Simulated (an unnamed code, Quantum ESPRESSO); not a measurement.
# Screening and band shifts of honeycomb SiC, 1 layer, part 4 of 6

Aim: how honeycomb SiC, 1 layer screens a field along its normal, and what the field does to its bands.

Quantum ESPRESSO 7.5; plane-wave DFT, RPBE, GBRV ultrasoft pseudopotentials made under PBE; geometry and cross-check by the unnamed code with PAW datasets.

So far. Step 5 (Band structure: no field): Along this path the valence top lies at K and the conduction bottom at K. Step 6 (SCF with pw.x: field 0.1 V/Å): The dipole goes from 0.0000 to 0.0125 e Å, 0.1253 e Å per V/Å.

## (7) Electrostatic potential

Input file f1.pot.in:

```
&inputpp
  prefix = 'f1'
  outdir = './out'
  filplot = 'f1.pot.dat'
  plot_num = 11
/
```

Started as:

```sh
> OMP_NUM_THREADS=1 mpirun -n 2 pp.x -in f1.pot.in > f1.pot.out
```

This step gave:

```
slope of the potential above                                          : 0.1000 eV/Å
upper vacuum line continued to the top atoms, over the valence top    : 4.810 eV
slope of the potential below                                          : 0.09997 eV/Å
lower vacuum line continued to the bottom atoms, over the valence top : 5.083 eV
```

The slope in the vacuum is 0.100 eV/Å for an applied 0.10 V/Å, as it should be.

## (8) Ground state: field 0.2 V/Å

Input file f2.in:

```
&control
  prefix = 'f2'
  outdir = './out'
  pseudo_dir = './pseudo'
  calculation = 'scf'
  tprnfor = .true.
  tefield = .true.
  dipfield = .true.
/
&system
  ibrav = 0
  nat = 2
  ntyp = 2
  ecutwfc = 40
  ecutrho = 200
  input_dft = 'rpbe'
  occupations = 'smearing'
  smearing = 'fd'
  degauss = 0.004
  edir = 3
  emaxpos = 0.97
  eopreg = 0.04
  eamp = 0.00388938
/
&electrons
  conv_thr = 1e-09
  mixing_beta = 0.4
  electron_maxstep = 120
  mixing_mode = 'plain'
  startingpot = 'file'
/
ATOMIC_SPECIES
  C   12.0110  c_pbe_v1.2.uspp.F.UPF
  Si  28.0850  si_pbe_v1.uspp.F.UPF
CELL_PARAMETERS angstrom
  3.09662585152473 0.00000000000000 0.00000000000000
  -1.54831292576236 2.68175665343603 -0.00000000000000
  0.00000000000000 -0.00000000000000 17.00000000000000
ATOMIC_POSITIONS crystal
  C   0.666666666667 0.333333333333 0.499999292395
  Si  0.333333333333 0.666666666667 0.500000707605
K_POINTS automatic
  12 12 1 0 0 0
```

Started as:

```sh
> cp -r out/f0.save out/f2.save
> OMP_NUM_THREADS=1 mpirun -n 2 pw.x -nk 2 -in f2.in > f2.out
```

The log of the run:

```text
[banner, memory and clock lines left out]
Program PWSCF v.7.5 starts
[...]
number of electrons       =         8.00
     number of Kohn-Sham states=            8
     kinetic-energy cutoff     =      40.0000  Ry
     charge density cutoff     =     200.0000  Ry
[...]
number of k points=    74  Fermi-Dirac smearing, width (Ry)=  0.0040
[...]
Dense  grid:    45535 G-vectors     FFT dimensions: (  27,  27, 150)
[...]
The initial density is read from file :
[...]
negative rho (up, down):  4.954E-04 0.000E+00
[...]
Starting wfcs are    8 randomized atomic wfcs
[...]
negative rho (up, down):  4.947E-04 0.000E+00
[...]
estimated scf accuracy    <       0.00187922 Ry
[...]
negative rho (up, down):  4.951E-04 0.000E+00
[...]
estimated scf accuracy    <       0.00049250 Ry
[...]
negative rho (up, down):  4.952E-04 0.000E+00
[...]
estimated scf accuracy    <       0.00000236 Ry
[...]
negative rho (up, down):  4.951E-04 0.000E+00
[...]
estimated scf accuracy    <       0.00000115 Ry
[...]
negative rho (up, down):  4.950E-04 0.000E+00
[...]
estimated scf accuracy    <       0.00000003 Ry
[...]
negative rho (up, down):  4.950E-04 0.000E+00
[...]
estimated scf accuracy    <          2.2E-09 Ry
[...]
negative rho (up, down):  4.950E-04 0.000E+00
[...]
estimated scf accuracy    <          1.6E-09 Ry
[...]
negative rho (up, down):  4.949E-04 0.000E+00
[...]
Computed dipole along edir(3) :
        Dipole                0.0474 Ry au,          0.1204 Debye
        Dipole field          0.0006 Ry au,
        E field amplitude [Ha a.u.]:  3.8894E-03
        Potential amp.        0.2014 Ry
        Total length         30.8403 bohr
[...]
the Fermi energy is    -1.4847 ev
!    total energy              =     -21.06687033 Ry
     estimated scf accuracy    <          1.2E-11 Ry
     smearing contrib. (-TS)   =      -0.00000000 Ry
     internal energy E=F+TS    =     -21.06687033 Ry
[...]
one-electron contribution =    -111.41578427 Ry
     hartree contribution      =      57.20756037 Ry
     xc contribution           =      -7.98632830 Ry
     ewald contribution        =      41.12802063 Ry
     electric field correction =      -0.00033876 Ry
     convergence has been achieved in   8 iterations
     negative rho (up, down):  4.949E-04 0.000E+00
[...]
Total force =     0.002588     Total SCF correction =     0.000006
[...]
```

Numbers from this step:

* free energy: -286.6294 eV
* Fermi energy: -1.485 eV
* dipole along the normal: 0.02507 e·Å
* valence top, on the run's zero: -2.791 eV
* conduction bottom, on the run's zero: -0.2079 eV

The dipole goes from 0.0000 to 0.0251 e Å, 0.1253 e Å per V/Å.

## (9) Potential by pp.x

Input file f2.pot.in:

```
&inputpp
  prefix = 'f2'
  outdir = './out'
  filplot = 'f2.pot.dat'
  plot_num = 11
/
```

Started as:

```sh
> OMP_NUM_THREADS=1 mpirun -n 2 pp.x -in f2.pot.in > f2.pot.out
```

This step gave:

```
slope of the potential above                                          : 0.2000 eV/Å
upper vacuum line continued to the top atoms, over the valence top    : 4.676 eV
slope of the potential below                                          : 0.2000 eV/Å
lower vacuum line continued to the bottom atoms, over the valence top : 5.222 eV
```

The slope in the vacuum is 0.200 eV/Å for an applied 0.20 V/Å, as it should be.

## (10) Band structure: field 0.2 V/Å

Input file f2.bands.in:

```
&control
  prefix = 'f2.bands'
  outdir = './out'
  pseudo_dir = './pseudo'
  calculation = 'bands'
  tefield = .true.
  dipfield = .true.
/
&system
  ibrav = 0
  nat = 2
  ntyp = 2
  ecutwfc = 40
  ecutrho = 200
  input_dft = 'rpbe'
  occupations = 'smearing'
  smearing = 'fd'
  degauss = 0.004
  edir = 3
  emaxpos = 0.97
  eopreg = 0.04
  eamp = 0.00388938
  nbnd = 10
/
&electrons
  conv_thr = 1e-07
  mixing_beta = 0.4
  electron_maxstep = 120
  mixing_mode = 'local-TF'
/
ATOMIC_SPECIES
  C   12.0110  c_pbe_v1.2.uspp.F.UPF
  Si  28.0850  si_pbe_v1.uspp.F.UPF
CELL_PARAMETERS angstrom
  3.09662585152473 0.00000000000000 0.00000000000000
  -1.54831292576236 2.68175665343603 -0.00000000000000
  0.00000000000000 -0.00000000000000 17.00000000000000
ATOMIC_POSITIONS crystal
  C   0.666666666667 0.333333333333 0.499999292395
  Si  0.333333333333 0.666666666667 0.500000707605
K_POINTS crystal_b
4
  0.0000000000 0.0000000000 0.0000000000 14
  0.5000000000 0.0000000000 0.0000000000 14
  0.3333333333 0.3333333333 0.0000000000 14
  0.0000000000 0.0000000000 0.0000000000 1
```

Started as:

```sh
> cp -r out/f2.save out/f2.bands.save
> cp out/f2.xml out/f2.bands.xml
> OMP_NUM_THREADS=1 mpirun -n 2 pw.x -nk 2 -in f2.bands.in > f2.bands.out
```

The log of the run:

```text
[banner, memory and clock lines left out]
Program PWSCF v.7.5 starts
[citation notice left out]

[...]
bravais-lattice index     =            0
     lattice parameter (alat)  =       5.8518  a.u.
     unit-cell volume          =     952.6944 (a.u.)^3
     number of atoms/cell      =            2
     number of atomic types    =            2
     number of electrons       =         8.00
     number of Kohn-Sham states=           10
     kinetic-energy cutoff     =      40.0000  Ry
     charge density cutoff     =     200.0000  Ry
     Exchange-correlation= RPBE
                           (   1   4  44   4   0   0   0)

[...]
PseudoPot. # 1 for C  read from file:
     ./pseudo/c_pbe_v1.2.uspp.F.UPF
     Pseudo is Ultrasoft + core correction, Zval =  4.0
     Generated by new atomic code, or converted to UPF format
     Using radial grid of  721 points,  4 beta functions with:
                l(1) =   0
                l(2) =   0
                l(3) =   1
                l(4) =   1
     Q(r) pseudized with  8 coefficients,  rinner =    1.100   1.100   1.100

     PseudoPot. # 2 for Si read from file:
     ./pseudo/si_pbe_v1.uspp.F.UPF
     Pseudo is Ultrasoft + core correction, Zval =  4.0
     Generated by new atomic code, or converted to UPF format
     Using radial grid of  899 points,  6 beta functions with:
                l(1) =   0
                l(2) =   0
                l(3) =   1
                l(4) =   1
                l(5) =   2
                l(6) =   2
     Q(r) pseudized with  8 coefficients,  rinner =    0.900   0.900   0.900
                                                       0.900   0.900

     atomic species   valence    mass     pseudopotential
     C                 4.00    12.01100     C ( 1.00)
     Si                4.00    28.08500     Si( 1.00)

     No symmetry found

[...]
number of k points=    43  Fermi-Dirac smearing, width (Ry)=  0.0040
[...]
Dense  grid:    45535 G-vectors     FFT dimensions: (  27,  27, 150)

     Smooth grid:    32583 G-vectors     FFT dimensions: (  24,  24, 135)

     The potential is recalculated from file :
     ./out/f2.bands.save/charge-density

     negative rho (up, down):  4.949E-04 0.000E+00

     Adding external electric field

     Computed dipole along edir(3) :
        Dipole                0.0474 Ry au,          0.1204 Debye
        Dipole field          0.0006 Ry au,

        E field amplitude [Ha a.u.]:  3.8894E-03
        Potential amp.        0.2014 Ry
        Total length         30.8403 bohr

     Starting wfcs are    8 randomized atomic wfcs +    2 random wfcs

     Band Structure Calculation
     Davidson diagonalization with overlap

     ethr =  1.25E-09,  avg # of iterations = 48.9

     End of band structure calculation

          k = 0.0000 0.0000 0.0000 (  4031 PWs)   bands (ev):

   -16.4591  -6.5220  -4.1294  -4.1294   0.2256   1.2442   1.9986   3.0687
     3.6725   4.7292

          k = 0.0357 0.0206 0.0000 (  4027 PWs)   bands (ev):

   -16.4381  -6.5001  -4.2265  -4.1554   0.2609   1.2729   2.0230   3.1057
     3.6935   4.6711

[...]
```

Band numbers count within the set of bands kept for display. Electronic bands along the path, in eV, zero at the highest filled level of the SCF mesh; v1 is the highest filled band, c1 the lowest empty one:

| point | v3 | v2 | v1 | c1 | c2 | c3 | c4 |
| --- | --- | --- | --- | --- | --- | --- | --- |
| Γ | -3.73 | -1.34 | -1.34 | 3.02 | 4.04 | 4.79 | 5.86 |
| halfway | -4.51 | -2.69 | -2.21 | 4.13 | 5.13 | 5.58 | 5.86 |
| M | -7.86 | -2.86 | -0.69 | 2.59 | 3.90 | 8.00 | 8.74 |
| halfway | -7.60 | -4.26 | -0.42 | 2.66 | 5.64 | 8.20 | 8.32 |
| K | -7.26 | -5.63 | 0.00 | 2.58 | 7.03 | 7.26 | 8.89 |
| halfway | -4.85 | -3.04 | -2.35 | 4.70 | 5.24 | 5.81 | 6.58 |
| Γ | -3.73 | -1.34 | -1.34 | 3.02 | 4.04 | 4.79 | 5.86 |

The electronic bands as a text plot (rows in eV, shown from -7.9 to 6.5 only):

```
    6.2 |++++++++++ ++++            ++         ++  +  +++++++++++
    5.6 |+      +++++++            +             ++ +++++++     +
    5.0 |++++++++++++            ++                ++++++  ++++++
    4.4 |  +++++   +++++       ++                ++   ++ +++++
    3.8 |++   +++++    ++++++++                ++       +++   +++
    3.2 |+++++            +                   +            ++++++
    2.6 |                  +++++++++++++++++++
    2.0 |
    1.4 |
    0.8 |
    0.2 |                              *****
   -0.4 |                    **********     ***
   -1.0 |                 ***                  **
   -1.6 |********      ***                       **        ******
   -2.2 |    *   ******                            ***  *****
   -2.8 |     ** *** ***********                    *******
   -3.4 |  ******               **                 *    ******
   -4.0 |**      **               **             **   **      ***
   -4.6 |          *                **        ***   **
   -5.2 |           *                 *     **     *
   -5.8 |            **                *****     **
   -6.4 |              *                       **
   -7.0 |               **              *******
   -7.6 |                 **************
         Γ                   M           K                      Γ
```

Upper empty bands that drop with the field can be states of the vacuum, held by the sawtooth; they depend on the cell's width.

Along this path the valence top lies at K and the conduction bottom at K.

## (11) Self-consistent run: field 0.4 V/Å

f3.in, as its differences from the input of step 8:

```diff
@@ -1,3 +1,3 @@
 &control
-  prefix = 'f2'
+  prefix = 'f3'
   outdir = './out'
@@ -22,3 +22,3 @@
   eopreg = 0.04
-  eamp = 0.00388938
+  eamp = 0.00777876
 /
```

Started as:

```sh
> cp -r out/f0.save out/f3.save
> OMP_NUM_THREADS=1 mpirun -n 2 pw.x -nk 2 -in f3.in > f3.out
```

The log of the run:

```text
[banner, memory and clock lines left out]
Program PWSCF v.7.5 starts
[...]
number of electrons       =         8.00
     number of Kohn-Sham states=            8
     kinetic-energy cutoff     =      40.0000  Ry
     charge density cutoff     =     200.0000  Ry
[...]
number of k points=    74  Fermi-Dirac smearing, width (Ry)=  0.0040
[...]
Dense  grid:    45535 G-vectors     FFT dimensions: (  27,  27, 150)
[...]
The initial density is read from file :
[...]
negative rho (up, down):  4.954E-04 0.000E+00
[...]
Starting wfcs are    8 randomized atomic wfcs
[...]
negative rho (up, down):  4.907E-04 0.000E+00
[...]
estimated scf accuracy    <       0.00757455 Ry
[...]
negative rho (up, down):  4.920E-04 0.000E+00
[...]
estimated scf accuracy    <       0.00201005 Ry
[...]
negative rho (up, down):  4.925E-04 0.000E+00
[...]
estimated scf accuracy    <       0.00001015 Ry
[...]
negative rho (up, down):  4.926E-04 0.000E+00
[...]
estimated scf accuracy    <       0.00000572 Ry
[...]
negative rho (up, down):  4.930E-04 0.000E+00
[...]
estimated scf accuracy    <       0.00000033 Ry
[...]
negative rho (up, down):  4.931E-04 0.000E+00
[...]
estimated scf accuracy    <       0.00000008 Ry
[...]
negative rho (up, down):  4.932E-04 0.000E+00
[...]
estimated scf accuracy    <       0.00000003 Ry
[...]
negative rho (up, down):  4.931E-04 0.000E+00
[...]
Computed dipole along edir(3) :
        Dipole                0.0948 Ry au,          0.2410 Debye
        Dipole field          0.0013 Ry au,
        E field amplitude [Ha a.u.]:  7.7788E-03
        Potential amp.        0.4026 Ry
        Total length         30.8403 bohr
[...]
the Fermi energy is    -1.4643 ev
!    total energy              =     -21.06742304 Ry
     estimated scf accuracy    <          7.7E-10 Ry
     smearing contrib. (-TS)   =      -0.00000000 Ry
     internal energy E=F+TS    =     -21.06742304 Ry
[...]
one-electron contribution =    -111.41244549 Ry
     hartree contribution      =      57.20447320 Ry
     xc contribution           =      -7.98611465 Ry
     ewald contribution        =      41.12802063 Ry
     electric field correction =      -0.00135674 Ry
     convergence has been achieved in   8 iterations
     negative rho (up, down):  4.931E-04 0.000E+00
[...]
Total force =     0.005184     Total SCF correction =     0.000074
[...]
```

Read from the output:

```
free energy                          : -286.6369 eV
Fermi energy                         : -1.464 eV
dipole along the normal              : 0.05017 e·Å
valence top, on the run's zero       : -2.768 eV
conduction bottom, on the run's zero : -0.1857 eV
gap by band count                    : 2.582 eV
```

The dipole goes from 0.0000 to 0.0502 e Å, 0.1254 e Å per V/Å.

## (12) Electrostatic potential

Input file f3.pot.in:

```
&inputpp
  prefix = 'f3'
  outdir = './out'
  filplot = 'f3.pot.dat'
  plot_num = 11
/
```

Started as:

```sh
> OMP_NUM_THREADS=1 mpirun -n 2 pp.x -in f3.pot.in > f3.pot.out
```

Numbers from this step:

```
slope of the potential above                                          : 0.4000 eV/Å
upper vacuum line continued to the top atoms, over the valence top    : 4.409 eV
slope of the potential below                                          : 0.3999 eV/Å
lower vacuum line continued to the bottom atoms, over the valence top : 5.502 eV
```

The slope in the vacuum is 0.400 eV/Å for an applied 0.40 V/Å, as it should be.

Each curve counts from the valence top of its own run.

The runs together. Potential energy against z:

| z (Å) | potential at 0 V/Å (eV) | potential at 0.1 V/Å (eV) | potential at 0.2 V/Å (eV) | potential at 0.4 V/Å (eV) |
| --- | --- | --- | --- | --- |
| 0 | 4.95 | 4.59 | 4.24 | 3.53 |
| 1 | 4.95 | 4.33 | 3.72 | 2.50 |
| 2 | 4.95 | 4.43 | 3.92 | 2.90 |
| 3 | 4.95 | 4.53 | 4.12 | 3.30 |
| 4 | 4.95 | 4.63 | 4.32 | 3.70 |
| 5 | 4.94 | 4.73 | 4.52 | 4.10 |
| 6 | 4.90 | 4.79 | 4.67 | 4.45 |
| 7 | 4.13 | 4.10 | 4.07 | 4.00 |
| 8 | -8.78 | -8.78 | -8.78 | -8.79 |
| 9 | -8.78 | -8.78 | -8.77 | -8.77 |
| 10 | 4.13 | 4.16 | 4.20 | 4.26 |
| 11 | 4.90 | 5.02 | 5.14 | 5.37 |
| 12 | 4.94 | 5.16 | 5.37 | 5.81 |
| 13 | 4.95 | 5.26 | 5.58 | 6.21 |
| 14 | 4.95 | 5.36 | 5.78 | 6.61 |
| 15 | 4.95 | 5.46 | 5.98 | 7.01 |
| 16 | 4.95 | 5.56 | 6.18 | 7.41 |

(Continued in part 5 of 6.)

[Logs are printed without paths, hosts, clocks, repeated set-up lines and the standing remarks that a program may print on its own settings, such as how far it seeks lower states.]

[Hosts, paths, dates, database ids (printed as entryN), source tags and the programs' standing remarks are cut or masked in the printed files.]

[Maps of the electrostatic potential energy from the unnamed code leave out the sawtooth potential of an applied field or a dipole correction, so their vacuum need not be flat; planar profiles and work functions include it.]
